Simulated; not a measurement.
# What other settings do to the phonons of GeCl2 (model cell, started as rutile), part 2 of 2

Which inputs matter for the phonons of GeCl2 (model cell, started as rutile), and which break the run?

DFT r2SCAN, scalar-relativistic, plane waves, PAW.

So far. Step 2 (Linear response at the zone centre): Before it was imposed, the acoustic sum rule was missed by 1.3e-4 eV/Å² and the charge sum rule by 0.0046 e. Small misses are needed for a sound result but don't prove that mesh and cutoff are converged. The lowest optical mode is imaginary, 100.9i cm⁻¹, so the energy falls along it. Step 3 (Response at finite wavevector): Symmetry leaves 2 wavevectors to solve.

The structure was built from a prototype and need not be the compound's stable phase.

**4. Test: looser force threshold**

The change under test: looser force threshold. Small displacements give small forces, which a loose threshold can swamp. Against the base run the input also has finite displacements, to which this key belongs, in place of linear response, in the unit cell, no typed dielectric and Born tensors and a cap on SCF iterations.

The input, input.yaml:

```yaml
crystal:
  lattice:
    - [6.3207850091, 0.0, 0.0]
    - [0.0, 6.3207850091, 0.0]
    - [0.0, 0.0, 3.9452370847]
  atoms:
    - { symbol: Ge, position: [0.0, 0.0, 0.0] }
    - { symbol: Ge, position: [0.5, 0.5, 0.5] }
    - { symbol: Cl, position: [0.2986439101, 0.2986439101, 0.0] }
    - { symbol: Cl, position: [0.7013560899, 0.7013560899, 0.0] }
    - { symbol: Cl, position: [0.7986439101, 0.2013560899, 0.5] }
    - { symbol: Cl, position: [0.2013560899, 0.7986439101, 0.5] }
kpoints:
  mp_grid: { grid: [4, 4, 8] }
hamiltonian:
  xc: r2scan
scf:
  occupations: { method: fixed }
  max_iter: 50
output:
  eigenvalues: true
phonons:
  method: fd
  supercell: [1, 1, 1]
  dr2_threshold: 0.0001
  amplitude: 0.002
```

Launch:

```sh
> dft run input.yaml --threads 8 --pin off --max-ram 14336MiB --backend cpu --events-out ev --progress --plain --runs-dir out
```

Numbers of over 12 decimals in the logs are rounded to 6 here.

The program printed:

```text
Warning: phonons.dr2_threshold = 1e-4 eV is looser than this run's default, which is 1e-7 eV or tighter. The error in the forces grows as the threshold's square root, so leave the key out unless less accurate forces are enough
[...]
Crystal: 6 atoms, lattice volume = 157.621 Å³
Basis set: ecut = 500 eV, 4059 PW (Γ), exchange–correlation on 240×240×150 points (125 copies of the dense FFT grid, shifted against one another)
Bands: 34, of which v1, the nominal top of the filled ones, is band 28 counted from 1 (27 counted from 0)
Symmetry: 16 space group operations
k-points: 30 of 128
[...]
SCF iter   1: F=—  HF=-12944.699756 eV  |F-HF|=—  |Δ(HF+E_count)|=         —  Δρ=4.69e-3  dr2=1.73e-2  dr2_τ=7.53e-3  ethr=1.77e-3  ⟨swp⟩=5.0  Hψ=3639  notcnv=0  defer=114
[...]
SCF iter   6: F=-12944.716356 eV  HF=-12944.716356 eV  |F-HF|=1.19e-7  |Δ(HF+E_count)|=   5.02e-7  Δρ=8.16e-6  dr2=2.23e-7  dr2_τ=2.98e-9  ethr=5.22e-9  ⟨swp⟩=10.0  Hψ=5518  notcnv=0
SCF 1 converged in 6 iterations: F = -12944.716356 eV  dr2 = 2.23e-7
[...]
iter 1 solved again at ethr=3.99e-10 eV; its pass at ethr=3.10e-3 eV (dr2=2.23e-7 eV) is discarded
[...]
SCF iter   2: F=-12944.716356 eV  HF=-12944.716356 eV  |F-HF|=6.91e-8  |Δ(HF+E_count)|=   8.02e-8  Δρ=5.45e-6  dr2=1.13e-7  dr2_τ=1.06e-9  ethr=3.99e-10  ⟨swp⟩=4.0  Hψ=3240  notcnv=0
SCF 2 converged in 2 iterations: F = -12944.716356 eV  dr2 = 1.13e-7
[...]
Symmetry: 1 space group operations
k-points: 68 of 128 (time reversal used)
[...]
SCF iter   2: F=-12944.716352 eV  HF=-12944.716352 eV  |F-HF|=3.85e-7  |Δ(HF+E_count)|=   5.25e-7  Δρ=2.23e-5  dr2=1.30e-6  dr2_τ=3.92e-8  ethr=1.03e-8  ⟨swp⟩=5.0  Hψ=9224  notcnv=0
SCF 3 converged in 2 iterations: F = -12944.716352 eV  dr2 = 1.30e-6
[...]
SCF iter   2: F=-12944.716353 eV  HF=-12944.716353 eV  |F-HF|=1.86e-8  |Δ(HF+E_count)|=   1.38e-7  Δρ=1.47e-5  dr2=4.74e-7  dr2_τ=6.33e-9  ethr=3.04e-9  ⟨swp⟩=4.9  Hψ=8540  notcnv=0
SCF 4 converged in 2 iterations: F = -12944.716353 eV  dr2 = 4.74e-7
[...]
SCF iter   2: F=-12944.716353 eV  HF=-12944.716353 eV  |F-HF|=1.19e-7  |Δ(HF+E_count)|=   1.40e-7  Δρ=1.06e-5  dr2=2.64e-7  dr2_τ=3.42e-9  ethr=1.21e-9  ⟨swp⟩=4.0  Hψ=7615  notcnv=0
SCF 5 converged in 2 iterations: F = -12944.716353 eV  dr2 = 2.64e-7
SCF converged after 2 iterations
Free energy (F): -12944.716356 eV
[...]
Internal energy: -12944.716356 eV  (E = F + TS)
E sigma→0 (E₀):  -12944.716356 eV
Fermi energy:    3.298657 eV
[...]
--- Forces (eV/Å), atoms counted from 1 ---
  atom   1  Ge     0.00000000    -0.00000000     0.00000000
  atom   2  Ge     0.00000000     0.00000000     0.00000000
  atom   3  Cl     0.00018043     0.00018043     0.00000000
  atom   4  Cl    -0.00018043    -0.00018043     0.00000000
  atom   5  Cl     0.00018043    -0.00018043     0.00000000
  atom   6  Cl    -0.00018043     0.00018043     0.00000000
  max |Σ_I F_I| component: 2.60e-18 eV/Å
--- Band table (eV; the first three rows and the last of 30) ---
  k-point 0: bands = [... 24 lower, 1.2201, 1.2201, 1.6245, 3.1544, 5.6758, 5.6758, 6.3361, 8.2226, ... 2 higher]
  k-point 1: bands = [... 24 lower, 1.2006, 1.2006, 1.5628, 3.2865, 6.0616, 6.0616, 6.3478, 8.2421, ... 2 higher]
  k-point 2: bands = [... 24 lower, 1.0871, 1.3777, 1.5785, 3.2987, 6.5985, 6.8033, 6.8033, 8.2780, ... 2 higher]
  k-point 29: bands = [... 24 lower, 1.0435, 1.0435, 1.7834, 1.7834, 7.4030, 7.4030, 7.6138, 7.6138, ... 2 higher]
--- Phonons: 3 displaced members + reference (amplitude 0.002 Å, Σ member SCF iterations 6) ---
  symmetry images taken by strict's conditions (phonons.symmetry_images: auto; settled by no image being taken that strict refuses)
  ASR residual: 8.412e-2 → 0.000e0 eV/Å²; symmetrization residual: 3.818e-2 eV/Å²
  largest component of a force at the reference: 1.8e-4 eV/Å
  ASR residual per site (eV/Å²): 8.41e-2 8.41e-2 2.53e-2 2.53e-2 2.53e-2 2.53e-2
[...]
```

It took 28 s on 8 threads of Arm Neoverse N1, shared host; peak memory 1.3 GiB.

The run finished. A setting was moved off its sound value on purpose, so it serves as a test and not as the result.

The fault put into the input: a force threshold too loose for the displacement.

**5. Test: a typed displacement of 0.03 Å**

The change under test: a typed displacement of 0.03 Å. A short step drowns in force noise and a long one picks up anharmonic terms. Against the base run the input also has finite displacements, to which this key belongs, in place of linear response, in the unit cell and no typed dielectric and Born tensors.

Changes to input.yaml since step 4:

```diff
@@ -18,3 +18,2 @@
   occupations: { method: fixed }
-  max_iter: 50
 output:
@@ -24,3 +23,2 @@
   supercell: [1, 1, 1]
-  dr2_threshold: 0.0001
-  amplitude: 0.002
+  amplitude: 0.03
```

The program printed:

```text
[...]
Crystal: 6 atoms, lattice volume = 157.621 Å³
Basis set: ecut = 500 eV, 4059 PW (Γ), exchange–correlation on 240×240×150 points (125 copies of the dense FFT grid, shifted against one another)
Bands: 34, of which v1, the nominal top of the filled ones, is band 28 counted from 1 (27 counted from 0)
Symmetry: 16 space group operations
k-points: 30 of 128
[...]
SCF iter   1: F=—  HF=-12944.699756 eV  |F-HF|=—  |Δ(HF+E_count)|=         —  Δρ=4.69e-3  dr2=1.73e-2  dr2_τ=7.53e-3  ethr=1.77e-3  ⟨swp⟩=5.0  Hψ=3639  notcnv=0  defer=114
[...]
SCF iter   8: F=-12944.716356 eV  HF=-12944.716356 eV  |F-HF|=5.00e-10  |Δ(HF+E_count)|=   1.43e-8  Δρ=4.51e-7  dr2=3.49e-10  dr2_τ=1.28e-11  ethr=1.79e-12  ⟨swp⟩=9.3  Hψ=5358  notcnv=0
SCF 1 converged in 8 iterations: F = -12944.716356 eV  dr2 = 3.49e-10
[...]
SCF iter   2: F=-12944.716356 eV  HF=-12944.716356 eV  |F-HF|=2.60e-10  |Δ(HF+E_count)|=  3.33e-10  Δρ=3.24e-7  dr2=1.63e-10  dr2_τ=3.47e-12  ethr=1.00e-12  ⟨swp⟩=3.0  Hψ=2820  notcnv=0
SCF 2 converged in 2 iterations: F = -12944.716356 eV  dr2 = 1.63e-10
Symmetry: 1 space group operations
k-points: 68 of 128 (time reversal used)
[...]
SCF iter   8: F=-12944.715385 eV  HF=-12944.715385 eV  |F-HF|=4.55e-11  |Δ(HF+E_count)|=   1.09e-9  Δρ=2.02e-7  dr2=7.08e-11  dr2_τ=4.79e-12  ethr=1.00e-12  ⟨swp⟩=5.0  Hψ=8500  notcnv=0
SCF 3 converged in 8 iterations: F = -12944.715385 eV  dr2 = 7.08e-11
[...]
SCF iter   8: F=-12944.715583 eV  HF=-12944.715583 eV  |F-HF|=1.09e-11  |Δ(HF+E_count)|=  3.73e-10  Δρ=1.32e-7  dr2=3.78e-11  dr2_τ=3.44e-12  ethr=1.00e-12  ⟨swp⟩=4.2  Hψ=8286  notcnv=0
SCF 4 converged in 8 iterations: F = -12944.715583 eV  dr2 = 3.78e-11
[...]
SCF iter   7: F=-12944.715575 eV  HF=-12944.715575 eV  |F-HF|=3.64e-12  |Δ(HF+E_count)|=  2.36e-11  Δρ=7.61e-8  dr2=1.18e-11  dr2_τ=7.11e-13  ethr=1.00e-12  ⟨swp⟩=4.0  Hψ=7956  notcnv=0
SCF 5 converged in 7 iterations: F = -12944.715575 eV  dr2 = 1.18e-11
[...]
SCF converged after 2 iterations
Free energy (F): -12944.716356 eV
[...]
Internal energy: -12944.716356 eV  (E = F + TS)
E sigma→0 (E₀):  -12944.716356 eV
Fermi energy:    3.298502 eV
[...]
--- Forces (eV/Å), atoms counted from 1 ---
  atom   1  Ge     0.00000000    -0.00000000     0.00000000
  atom   2  Ge     0.00000000     0.00000000     0.00000000
  atom   3  Cl     0.00021925     0.00021925     0.00000000
  atom   4  Cl    -0.00021925    -0.00021925     0.00000000
  atom   5  Cl     0.00021925    -0.00021925     0.00000000
  atom   6  Cl    -0.00021925     0.00021925     0.00000000
  max |Σ_I F_I| component: 4.34e-18 eV/Å
--- Band table (eV; the first three rows and the last of 30) ---
  k-point 0: bands = [... 24 lower, 1.2201, 1.2201, 1.6245, 3.1542, 5.6757, 5.6757, 6.3360, 8.2225, ... 2 higher]
  k-point 1: bands = [... 24 lower, 1.2006, 1.2006, 1.5628, 3.2864, 6.0615, 6.0615, 6.3477, 8.2420, ... 2 higher]
  k-point 2: bands = [... 24 lower, 1.0870, 1.3776, 1.5784, 3.2985, 6.5984, 6.8032, 6.8032, 8.2779, ... 2 higher]
  k-point 29: bands = [... 24 lower, 1.0435, 1.0435, 1.7832, 1.7832, 7.4029, 7.4029, 7.6137, 7.6137, ... 2 higher]
[...]
ASR residual: 2.201e-3 → 0.000e0 eV/Å²; symmetrization residual: 1.076e-3 eV/Å²
  largest component of a force at the reference: 2.2e-4 eV/Å
  ASR residual per site (eV/Å²): 2.20e-3 2.20e-3 1.18e-3 1.18e-3 1.18e-3 1.18e-3
[...]
```

Elapsed: 49 s, on 8 threads; peak memory 1.3 GiB.

Numbers from this step:

| Item | Value |
| --- | --- |
| sum-rule residual before enforcement | 0.002201 eV/Å² |
| highest optical mode at the zone centre (no LO-TO term) | 247.0 cm⁻¹ |
| lowest optical zone-centre mode | -100.7 cm⁻¹ |

Without the LO-TO term. Patterns of degenerate modes are one choice out of their space. Modes at Γ, with each element's share of the kinetic energy (negative means imaginary):

```csv
mode,frequency (cm⁻¹),symmetry,Ge %,Cl %
1,-100.7,Eu,36,64
2,-100.7,Eu,36,64
3,-98.3,B1u,66,34
4,-19.3,B1g,0,100
5,0.0,acoustic,51,49
6,0.0,acoustic,51,49
7,0.0,acoustic,51,49
8,17.6,A2u,49,51
9,70.6,B1u,34,66
10,77.9,Eu,23,77
11,77.9,Eu,23,77
12,107.0,A2g,0,100
13,150.4,Eg,0,100
14,150.4,Eg,0,100
15,177.7,Eu,91,9
16,177.7,Eu,91,9
17,199.2,A1g,0,100
18,247.0,B2g,0,100
```

With finite displacements and a typed displacement of 0.03 Å in place of linear response, the modes at Γ move by up to 1.1 cm⁻¹.

**6. What came out**

```yaml
highest_optical_mode_at_the_zone_centre_no_lo_to_term_base: 247 cm⁻¹
lowest_optical_zone_centre_mode_base: -101 cm⁻¹
highest_optical_mode_at_the_zone_centre_no_lo_to_term_a_typed_displacement_of_0p03_a: 247 cm⁻¹
lowest_optical_zone_centre_mode_a_typed_displacement_of_0p03_a: -101 cm⁻¹
```

Of the tests that ran, the largest move (29.2 cm⁻¹) comes with looser force threshold. With finite displacements and looser force threshold in place of linear response, the modes at Γ move by up to 29.2 cm⁻¹, and the result is not to be trusted. With finite displacements and a typed displacement of 0.03 Å in place of linear response, the modes at Γ move by up to 1.1 cm⁻¹. The base run itself has imaginary modes: it ran to its end, but the structure is not a minimum. With the field response the log warns that the k mesh is coarse for the force constants too, so the frequencies may not be converged. The q mesh is too sparse to interpolate, so only the solved wavevectors are given. The program warns that the interpolation holds no quadrupole term, so branches close to Γ can be off in this crystal. The starting cell was built on a prototype and not taken from a measurement, so the phase need not exist. These are harmonic frequencies at zero temperature: anharmonic shifts, linewidths and thermal expansion are left out.

[Logs are printed without paths, hosts, clocks, repeated set-up lines and the standing remarks that a program may print on its own settings, such as how far it seeks lower states.]

[Hosts, paths, dates, database ids (printed as entryN), source tags and the programs' standing remarks are cut or masked in the printed files.]
